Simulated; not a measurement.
**Simulated STM of honeycomb BP on Zr(0001)**

What would an STM show on honeycomb BP on Zr(0001) at several biases?

Method: plane-wave DFT, PBE-D3(BJ), built-in PAW, in the first sound run; inputs show where later runs differ.

## (1) Starting point

The cell holds 6 atoms: 4 Zr, 1 P and 1 B. Cell: a = 3.210 Å, b = 3.210 Å, c = 27.718 Å, α = 90.0°, β = 90.0°, γ = 120.0°. Vacuum lies along c.

## (2) Relaxing the slab

The structure is relaxed first, because levels and dipoles at a surface follow the positions of the outer atoms.

Input file input.yaml:

```yaml
crystal:
  lattice:
    - [3.21, 0.0, 0.0]
    - [-1.605, 2.7799415461, 0.0]
    - [0.0, 0.0, 27.718085]
  atoms:
    - { symbol: Zr, position: [0.33333333, 0.66666667, 0.3066589918] }
    - { symbol: Zr, position: [0.0, 0.0, 0.3994754688] }
    - { symbol: Zr, position: [0.33333333, 0.66666667, 0.4922919459] }
    - { symbol: Zr, position: [0.0, 0.0, 0.5851084229] }
    - { symbol: P, position: [0.0, 0.0, 0.6933410082] }
    - { symbol: B, position: [0.66666666, 0.33333334, 0.6933410082] }
kpoints:
  mp_grid: { grid: [10, 10, 1] }
hamiltonian:
  xc: pbe
  dispersion: d3bj
scf:
  occupations: { method: fermi_dirac, width: 0.1 }
  convergence: { dr2_threshold: 1.0e-08 }
efield:
  axis: 3
  dipole_correction: true
  ramp_position: 0.97
  ramp_width: 0.06
relax:
  f_tol: 0.015
  max_steps: 90
  constraints: [{ sites: [0, 1] }]
output:
  write_potential: true
  write_density: true
  volumetric_format: npy
```

The run is started by

```sh
> dft run input.yaml --threads 2 --pin off --max-ram 3072MiB --backend cpu --events-out ev --progress --plain --runs-dir out
```

Numbers of over 12 decimals in the logs are rounded to 6 here.

What it wrote:

```text
Engine: dft, aarch64-unknown-linux-gnu
Pseudopotentials: kind: paw
Pseudopotential: Zr, paw, valence charge 12, recommended cutoff 420 eV (normal), Zr.paw
Pseudopotential: P, paw, valence charge 5, recommended cutoff 420 eV (normal), P.paw
Pseudopotential: B, paw, valence charge 3, recommended cutoff 420 eV (normal), B.paw
Functional definition: PBE
  parameter kappa = 0.804
  parameter beta = 0.066725
  exchange = pbe_x(kappa = kappa, mu = beta*pi^2/3)
  correlation = pbe_c(beta = beta)
Crystal: 6 atoms, lattice volume = 247.345 Å³
Basis set: ecut = 420 eV, 4929 PW (Γ), exchange–correlation on 48×48×384 points (8 copies of the dense FFT grid, shifted against one another)
Bands: 34, of which v1, the nominal top of the filled ones, is band 28 counted from 1 (27 counted from 0)
Symmetry: 6 space group operations
Space group: P3m1 (ITA 156), of the structure as read, at distance tolerance 6.3e-5 Å
k-points: 14 of 100 (time reversal used)
Non-local potential: Zr, projectors of the file, l = 0: 3, l = 1: 2, l = 2: 2, l = 3: 2
Non-local potential: P, projectors of the file, l = 0: 2, l = 1: 2, l = 2: 2
Non-local potential: B, projectors of the file, l = 0: 2, l = 1: 2, l = 2: 1
PAW form: soft (Blöchl's): semilocal exchange-correlation on the pseudo side does not see the compensation charge
PAW one-centre angular grid: Zr, 590 points (default); XC on 64 Gauss nodes
PAW one-centre angular grid: P, 110 points (default); XC on 64 Gauss nodes
PAW one-centre angular grid: B, 110 points (default); XC on 64 Gauss nodes
Initial density: superposition of atomic densities (neutral atoms: chi_scale 0, normalization atom), corrected by the library's trained network
Initial wavefunctions: pseudopotential atomic-orbital guess
Functional: x = pbe(κ = 0.804, μ = 0.219515), c = pbe(β = 0.066725)
SCF iter   1: F=—  HF=-17648.132507 eV  |F-HF|=—  |Δ(HF+E_count)|=         —  Δρ=6.47e-3  dr2=3.47e0  ethr=1.77e-3  p=-0.028 e·Å  D=-2.04e-2 V/Å  ΔV_dip=0.56 eV  dr2_dipole=1.37e0  V_vac-E_F(+/−)=4.69/4.12 eV  ⟨swp⟩=10.1  Hψ=2444  notcnv=0
efield: sawtooth ramp at fractional position 0.9700 (set: `efield.ramp_position`, or a place that a band, a saddle search or an elastic batch's reference lends), width 0.0600; the density the first Hamiltonian is built on has a dipole p = -0.028 e·Å; the dipole correction subtracts the counter field D = -2.04e-2 V/Å, which shifts the + side's vacuum level by +0.56 eV against the − side's; the planar-averaged density in the ramp window peaks in size at 4.6e-5 e/Å³
preconditioner: auto → LDOS  [metal: Δε(μ)=0.028 eV  Ē_g=4.140 eV  σ=0.100 eV  W_gap=0.07  n_scr=18 (ndim 8)  ℏωp=11.6 eV  f_vac=0.464  D(μ)=7.39/eV (n_scr^D=50)  β→1.0]
SCF iter   2: F=—  HF=-17648.073588 eV  |F-HF|=—  |Δ(HF+E_count)|=   5.89e-2  Δρ=1.90e-3  dr2=3.74e-2  ethr=1.77e-3  p=-0.003 e·Å  D=-1.98e-3 V/Å  ΔV_dip=0.06 eV  dr2_dipole=5.84e-3  V_vac-E_F(+/−)=4.24/4.18 eV  ⟨swp⟩=1.3  Hψ=592  notcnv=0
SCF iter   3: F=—  HF=-17648.073326 eV  |F-HF|=—  |Δ(HF+E_count)|=   2.62e-4  Δρ=6.46e-4  dr2=7.60e-3  ethr=6.68e-5  p=-0.000 e·Å  D=-2.89e-4 V/Å  ΔV_dip=0.01 eV  dr2_dipole=1.43e-4  V_vac-E_F(+/−)=4.21/4.20 eV  ⟨swp⟩=2.1  Hψ=654  notcnv=0
SCF iter   4: F=—  HF=-17648.073345 eV  |F-HF|=—  |Δ(HF+E_count)|=   1.93e-5  Δρ=2.17e-4  dr2=3.20e-4  ethr=1.36e-5  p=0.000 e·Å  D=1.47e-4 V/Å  ΔV_dip=-0.00 eV  dr2_dipole=3.70e-5  V_vac-E_F(+/−)=4.19/4.20 eV  ⟨swp⟩=1.6  Hψ=512  notcnv=0
SCF iter   5: F=—  HF=-17648.073351 eV  |F-HF|=—  |Δ(HF+E_count)|=   5.76e-6  Δρ=6.36e-5  dr2=3.07e-5  ethr=5.71e-7  p=0.001 e·Å  D=5.27e-4 V/Å  ΔV_dip=-0.01 eV  dr2_dipole=3.99e-6  V_vac-E_F(+/−)=4.18/4.20 eV  ⟨swp⟩=2.3  Hψ=771  notcnv=0
SCF iter   6: F=—  HF=-17648.073355 eV  |F-HF|=—  |Δ(HF+E_count)|=   4.24e-6  Δρ=2.22e-5  dr2=7.54e-6  ethr=5.48e-8  p=0.001 e·Å  D=5.32e-4 V/Å  ΔV_dip=-0.01 eV  dr2_dipole=1.61e-7  V_vac-E_F(+/−)=4.19/4.20 eV  ⟨swp⟩=2.1  Hψ=724  notcnv=0
SCF iter   7: F=—  HF=-17648.073355 eV  |F-HF|=—  |Δ(HF+E_count)|=   2.01e-7  Δρ=5.71e-6  dr2=1.85e-7  ethr=1.35e-8  p=0.001 e·Å  D=5.81e-4 V/Å  ΔV_dip=-0.02 eV  dr2_dipole=9.93e-9  V_vac-E_F(+/−)=4.18/4.20 eV  ⟨swp⟩=2.1  Hψ=646  notcnv=0
SCF iter   8: F=—  HF=-17648.073355 eV  |F-HF|=—  |Δ(HF+E_count)|=   1.17e-7  Δρ=2.05e-6  dr2=2.40e-8  ethr=3.30e-10  p=0.001 e·Å  D=5.87e-4 V/Å  ΔV_dip=-0.02 eV  dr2_dipole=4.85e-10  V_vac-E_F(+/−)=4.18/4.20 eV  ⟨swp⟩=3.0  Hψ=969  notcnv=0
SCF iter   9: F=-17648.073355 eV  HF=-17648.073355 eV  |F-HF|=1.20e-9  |Δ(HF+E_count)|=   1.58e-8  Δρ=6.43e-7  dr2=3.45e-9  ethr=1.79e-11  p=0.001 e·Å  D=5.94e-4 V/Å  ΔV_dip=-0.02 eV  dr2_dipole=5.99e-10  V_vac-E_F(+/−)=4.18/4.20 eV  ⟨swp⟩=9.6  Hψ=3430  notcnv=0
SCF 1 converged in 9 iterations: F = -17648.073355 eV  dr2 = 3.45e-9
  greatest PAW one-centre occupation: 0.996 electrons in one spin orbital (limit 2), on the Zr atom at site 0 (counted from 0), in its partial waves of l = 0
relax step   1: F+E_penalty+E_count = -17648.07335520 eV  Δ(F+E_penalty+E_count) = +0.000e0 eV  max|allowed force component| = 9.480e-1 eV/Å  Δτ_max = 0.0000 Å  (9 SCF iters, accepted)
Initial density: handed on by an earlier stage of this run
Initial wavefunctions: those handed on with the density
SCF iter   1: F=—  HF=-17648.654846 eV  |F-HF|=—  |Δ(HF+E_count)|=         —  Δρ=1.32e-2  dr2=7.53e0  ethr=3.10e-3  p=0.001 e·Å  D=5.94e-4 V/Å  ΔV_dip=-0.02 eV  dr2_dipole=2.08e0  V_vac-E_F(+/−)=4.22/4.24 eV  ⟨swp⟩=6.2  Hψ=1502  notcnv=0
efield: sawtooth ramp at fractional position 0.9700 (set: `efield.ramp_position`, or a place that a band, a saddle search or an elastic batch's reference lends), width 0.0600; the density the first Hamiltonian is built on has a dipole p = 0.001 e·Å; the dipole correction subtracts the counter field D = 5.94e-4 V/Å, which shifts the + side's vacuum level by -0.02 eV against the − side's; the planar-averaged density in the ramp window peaks in size at 5.5e-7 e/Å³
preconditioner: auto → LDOS  [metal: Δε(μ)=0.067 eV  Ē_g=4.385 eV  σ=0.100 eV  W_gap=0.16  n_scr=18 (ndim 8)  ℏωp=11.6 eV  f_vac=0.472  D(μ)=6.75/eV (n_scr^D=18)  β→1.0]
SCF iter   2: F=—  HF=-17648.519192 eV  |F-HF|=—  |Δ(HF+E_count)|=   1.36e-1  Δρ=8.22e-3  dr2=6.79e-1  ethr=3.10e-3  p=0.034 e·Å  D=2.45e-2 V/Å  ΔV_dip=-0.68 eV  dr2_dipole=5.86e-3  V_vac-E_F(+/−)=3.52/4.20 eV  ⟨swp⟩=2.2  Hψ=828  notcnv=0
SCF iter   3: F=—  HF=-17648.402202 eV  |F-HF|=—  |Δ(HF+E_count)|=   1.17e-1  Δρ=2.57e-3  dr2=1.10e-1  ethr=1.21e-3  p=-0.001 e·Å  D=-4.78e-4 V/Å  ΔV_dip=0.01 eV  dr2_dipole=1.98e-2  V_vac-E_F(+/−)=4.23/4.21 eV  ⟨swp⟩=2.4  Hψ=779  notcnv=0
[...]
SCF iter   8: F=—  HF=-17648.606739 eV  |F-HF|=—  |Δ(HF+E_count)|=   1.45e-7  Δρ=3.32e-6  dr2=3.40e-8  ethr=2.25e-9  p=-0.012 e·Å  D=-8.46e-3 V/Å  ΔV_dip=0.23 eV  dr2_dipole=1.77e-10  V_vac-E_F(+/−)=4.46/4.23 eV  ⟨swp⟩=2.5  Hψ=810  notcnv=0
SCF iter   9: F=—  HF=-17648.606739 eV  |F-HF|=—  |Δ(HF+E_count)|=   5.17e-8  Δρ=1.34e-6  dr2=1.06e-8  ethr=1.79e-11  p=-0.012 e·Å  D=-8.45e-3 V/Å  ΔV_dip=0.23 eV  dr2_dipole=1.71e-9  V_vac-E_F(+/−)=4.46/4.23 eV  ⟨swp⟩=9.8  Hψ=3600  notcnv=0
SCF iter  10: F=-17648.606739 eV  HF=-17648.606739 eV  |F-HF|=1.58e-9  |Δ(HF+E_count)|=   1.67e-8  Δρ=3.17e-7  dr2=1.21e-9  ethr=1.79e-11  p=-0.012 e·Å  D=-8.45e-3 V/Å  ΔV_dip=0.23 eV  dr2_dipole=2.05e-10  V_vac-E_F(+/−)=4.46/4.23 eV  ⟨swp⟩=8.8  Hψ=3006  notcnv=0
SCF 3 converged in 10 iterations: F = -17648.606739 eV  dr2 = 1.21e-9
relax step   3: F+E_penalty+E_count = -17648.60673868 eV  Δ(F+E_penalty+E_count) = -2.134e-1 eV  max|allowed force component| = 1.115e0 eV/Å  Δτ_max = 0.1949 Å  (10 SCF iters, accepted)
[...]
relax step   4: F+E_penalty+E_count = -17648.84637402 eV  Δ(F+E_penalty+E_count) = -2.396e-1 eV  max|allowed force component| = 7.662e-1 eV/Å  Δτ_max = 0.1950 Å  (9 SCF iters, accepted)
[...]
relax step   5: F+E_penalty+E_count = -17648.92460197 eV  Δ(F+E_penalty+E_count) = -7.823e-2 eV  max|allowed force component| = 3.385e-1 eV/Å  Δτ_max = 0.1946 Å  (10 SCF iters, accepted)
[...]
relax step   6: F+E_penalty+E_count = -17648.97655854 eV  Δ(F+E_penalty+E_count) = -5.196e-2 eV  max|allowed force component| = 1.730e-1 eV/Å  Δτ_max = 0.2000 Å  (9 SCF iters, accepted)
[...]
relax step   7: F+E_penalty+E_count = -17648.98704616 eV  Δ(F+E_penalty+E_count) = -1.049e-2 eV  max|allowed force component| = 8.782e-2 eV/Å  Δτ_max = 0.1648 Å  (9 SCF iters, accepted)
SCF iter   1: F=—  HF=-17648.990229 eV  |F-HF|=—  |Δ(HF+E_count)|=         —  Δρ=1.25e-3  dr2=4.91e-2  ethr=5.36e-4  p=-0.053 e·Å  D=-3.88e-2 V/Å  ΔV_dip=1.08 eV  dr2_dipole=3.04e-3  V_vac-E_F(+/−)=5.28/4.20 eV  ⟨swp⟩=2.2  Hψ=944  notcnv=0
efield: sawtooth ramp at fractional position 0.9700 (set: `efield.ramp_position`, or a place that a band, a saddle search or an elastic batch's reference lends), width 0.0600; the density the first Hamiltonian is built on has a dipole p = -0.053 e·Å; the dipole correction subtracts the counter field D = -3.88e-2 V/Å, which shifts the + side's vacuum level by +1.08 eV against the − side's; the planar-averaged density in the ramp window peaks in size at 5.9e-7 e/Å³
preconditioner: auto → LDOS  [metal: Δε(μ)=0.029 eV  Ē_g=4.000 eV  σ=0.100 eV  W_gap=0.07  n_scr=18 (ndim 8)  ℏωp=11.6 eV  f_vac=0.483  D(μ)=6.55/eV (n_scr^D=18)  β→1.0]
SCF iter   2: F=—  HF=-17648.988832 eV  |F-HF|=—  |Δ(HF+E_count)|=   1.40e-3  Δρ=4.28e-4  dr2=1.96e-3  ethr=8.76e-5  p=-0.053 e·Å  D=-3.90e-2 V/Å  ΔV_dip=1.08 eV  dr2_dipole=5.81e-4  V_vac-E_F(+/−)=5.29/4.21 eV  ⟨swp⟩=1.0  Hψ=588  notcnv=0
SCF iter   3: F=—  HF=-17648.988681 eV  |F-HF|=—  |Δ(HF+E_count)|=   1.51e-4  Δρ=1.84e-4  dr2=4.42e-4  ethr=3.50e-6  p=-0.053 e·Å  D=-3.89e-2 V/Å  ΔV_dip=1.08 eV  dr2_dipole=1.06e-4  V_vac-E_F(+/−)=5.29/4.21 eV  ⟨swp⟩=2.0  Hψ=762  notcnv=0
SCF iter   4: F=—  HF=-17648.988642 eV  |F-HF|=—  |Δ(HF+E_count)|=   3.96e-5  Δρ=4.35e-5  dr2=4.63e-5  ethr=7.89e-7  p=-0.053 e·Å  D=-3.90e-2 V/Å  ΔV_dip=1.08 eV  dr2_dipole=3.13e-6  V_vac-E_F(+/−)=5.29/4.21 eV  ⟨swp⟩=2.3  Hψ=714  notcnv=0
SCF iter   5: F=—  HF=-17648.988651 eV  |F-HF|=—  |Δ(HF+E_count)|=   9.77e-6  Δρ=1.11e-5  dr2=1.42e-6  ethr=8.27e-8  p=-0.053 e·Å  D=-3.90e-2 V/Å  ΔV_dip=1.08 eV  dr2_dipole=1.32e-9  V_vac-E_F(+/−)=5.29/4.21 eV  ⟨swp⟩=1.7  Hψ=537  notcnv=0
SCF iter   6: F=—  HF=-17648.988646 eV  |F-HF|=—  |Δ(HF+E_count)|=   5.27e-6  Δρ=3.92e-6  dr2=1.57e-7  ethr=2.53e-9  p=-0.053 e·Å  D=-3.90e-2 V/Å  ΔV_dip=1.08 eV  dr2_dipole=3.35e-8  V_vac-E_F(+/−)=5.29/4.21 eV  ⟨swp⟩=2.1  Hψ=696  notcnv=0
SCF iter   7: F=—  HF=-17648.988646 eV  |F-HF|=—  |Δ(HF+E_count)|=   9.77e-8  Δρ=9.51e-7  dr2=1.95e-8  ethr=2.81e-10  p=-0.053 e·Å  D=-3.90e-2 V/Å  ΔV_dip=1.08 eV  dr2_dipole=1.05e-8  V_vac-E_F(+/−)=5.29/4.21 eV  ⟨swp⟩=2.2  Hψ=638  notcnv=0
SCF iter   8: F=-17648.988646 eV  HF=-17648.988646 eV  |F-HF|=2.07e-10  |Δ(HF+E_count)|=   7.13e-9  Δρ=2.64e-7  dr2=9.88e-10  ethr=1.79e-11  p=-0.053 e·Å  D=-3.90e-2 V/Å  ΔV_dip=1.08 eV  dr2_dipole=3.92e-10  V_vac-E_F(+/−)=5.29/4.21 eV  ⟨swp⟩=9.3  Hψ=3335  notcnv=0
SCF 8 converged in 8 iterations: F = -17648.988646 eV  dr2 = 9.88e-10
relax step   8: F+E_penalty+E_count = -17648.98864617 eV  Δ(F+E_penalty+E_count) = -1.600e-3 eV  max|allowed force component| = 7.581e-3 eV/Å  Δτ_max = 0.0265 Å  (8 SCF iters, accepted)
NSCF: frozen V_eff on 14 k-points
the band table was solved once a step of the walk had ended and its energy, with any forces and stress, was formed, with the checks that follow a solve (2102 applications of the Hamiltonian). They found nothing against the state; the energy, forces and stress were not computed again (output.eigenvalues in the input reference)
SCF converged after 8 iterations
Free energy (F): -17648.988646 eV
Harris-Foulkes:  -17648.988646 eV  (|F-HF|=2.07e-10)
Internal energy: -17648.774881 eV  (E = F + TS)
E sigma→0 (E₀):  -17648.881764 eV
Entropy (-TS):   -0.213765 eV (-35.627 meV/atom)
Fermi energy:    3.578961 eV
Dipole field:    D = -0.039024 V/Å  (p = -0.053342 e·Å, saw-weighted, corrected)
Work function:   Φ+ = 5.2934 eV   Φ− = 4.2117 eV
Levels:          The Fermi level and band energies are counted from a zero that moves with the ramp; work functions are not
--- Per-component energies (eV) ---
  E_band       = -899.921142
  E_kinetic    = 1449.154469
  E_local      = -49540.769577  (includes V_loc(G=0)·N_el)
  E_nonlocal   = 367.709082
  E_hartree    = 24009.198608
  E_xc         = -738.780473
  E_vxc        = -860.621557  (∫ρ·V_xc dr)
  E_paw        = -12464.475198  (= ΣΔE_a)
  E_vpaw       = -332.463881  (= ΣTr[D̂ρ^β])
  E_aug_tail   = 0.000099  (compensation charges beyond the density's cutoff)
  E_efield     = 0.001041  (sawtooth field / dipole correction)
  E_vefield    = -1.329777  (∫n·V_field dr)
  E_ewald      = 19271.468015
  E_disp       = -2.280947  (pairwise vdW)
  E_smearing   = -0.213765  (= −TS)
  E_closure    = -0.000000  (closes the sum)
  Σ components = -17648.988646   (vs F -17648.988646, Δ=0.00e0)
--- Forces (eV/Å), atoms counted from 1 ---
  atom   1  Zr     0.00000000     0.00000000     0.44325001
  atom   2  Zr    -0.00000000    -0.00000000    -0.45687107
  atom   3  Zr     0.00000000     0.00000000     0.00758058
  atom   4  Zr     0.00000000    -0.00000000    -0.00207053
  atom   5  P      0.00000000     0.00000000     0.00601709
  atom   6  B      0.00000000    -0.00000000     0.00210387
  max |Σ_I F_I| component: 9.94e-6 eV/Å
--- Band table (eV; the first three rows and the last of 14) ---
  k-point 0: bands = [... 24 lower, 3.5319, 3.5864, 4.3524, 4.4374, 4.4701, 4.4701, 4.5306, 4.5306, ... 2 higher]
  k-point 1: bands = [... 24 lower, 3.4056, 3.5914, 3.9535, 4.0540, 4.2986, 4.4730, 4.6931, 4.7523, ... 2 higher]
  k-point 2: bands = [... 24 lower, 2.9147, 3.1408, 3.4558, 3.5497, 3.7619, 4.2254, 4.5053, 4.8229, ... 2 higher]
  k-point 13: bands = [... 24 lower, 2.4587, 2.6367, 2.9083, 3.4117, 3.6157, 3.6915, 3.8626, 4.0241, ... 2 higher]
--- Relaxed structure (8 steps of the walk, 8 accepted, 0 SCFs on fresh bases) ---
  F+E_penalty+E_count = -17648.98864617 eV   max|allowed force component| = 7.581e-3 eV/Å
  atoms:
    - { symbol: Zr, position: [0.333333, 0.666667, 0.3066589918] }
    - { symbol: Zr, position: [9.251858524756629e-17, 6.167905738316459e-18, 0.3994754688] }
    - { symbol: Zr, position: [0.333333, 0.666667, 0.491071] }
    - { symbol: Zr, position: [9.465458752476204e-17, 6.167905738316464e-18, 0.587038] }
    - { symbol: P, position: [7.688281800233631e-17, 6.167905738316453e-18, 0.679216] }
    - { symbol: B, position: [0.666667, 0.333333, 0.653894] }
```

Elapsed: 81 s, on 2 threads of Arm Neoverse N1, shared host; peak memory 0.49 GiB.

Relaxation path:

```csv
step,energy less that of the first step (eV),largest force component (eV/Å)
1,0.0000,0.9480
2,-0.3200,0.9142
3,-0.5334,1.1151
4,-0.7730,0.7662
5,-0.8512,0.3385
6,-0.9032,0.1730
7,-0.9137,0.0878
8,-0.9153,0.0076
```

The run keeps the 6 symmetry operations that it works with, so distortions that break them were not tested.

The atoms that moved most (Å):

```csv
atom,dx,dy,dz,length
B6,0.000,0.000,-1.093,1.093
P5,0.000,0.000,-0.392,0.392
Zr4,0.000,0.000,0.053,0.053
Zr3,0.000,0.000,-0.034,0.034
```

The relaxed structure:

```cif
data_structure
_symmetry_space_group_name_H-M 'P 1'
_symmetry_Int_Tables_number 1
_cell_length_a 3.2100
_cell_length_b 3.2100
_cell_length_c 27.7181
_cell_angle_alpha 90.000
_cell_angle_beta 90.000
_cell_angle_gamma 120.000
_cell_volume 247.35
loop_
_atom_site_label
_atom_site_type_symbol
_atom_site_fract_x
_atom_site_fract_y
_atom_site_fract_z
_atom_site_occupancy
Zr1 Zr 0.33333 0.66667 0.30666 1
Zr2 Zr 0.00000 0.00000 0.39948 1
Zr3 Zr 0.33333 0.66667 0.49107 1
Zr4 Zr 0.00000 0.00000 0.58704 1
P5 P 0.00000 0.00000 0.67922 1
B6 B 0.66667 0.33333 0.65389 1
```

This step gave:

```yaml
energy_at_zero_smearing: -17648.8818 eV
work_function_upper_face: 5.293 eV
work_function_lower_face: 4.212 eV
dipole_along_the_normal: -0.05334 e·Å
step_between_the_vacuum_levels: 1.082 eV
```

The relaxation took 8 steps and lowered the energy by 0.92 eV; the largest force on the free atoms ends at 0.0076 eV/Å.

The work function of the upper face is 5.29 eV.

(Continued in part 2 of 3.)

[Logs are printed without paths, hosts, clocks, repeated set-up lines and the standing remarks that a program may print on its own settings, such as how far it seeks lower states.]

[Hosts, paths, dates, database ids (printed as entryN), source tags and the programs' standing remarks are cut or masked in the printed files.]
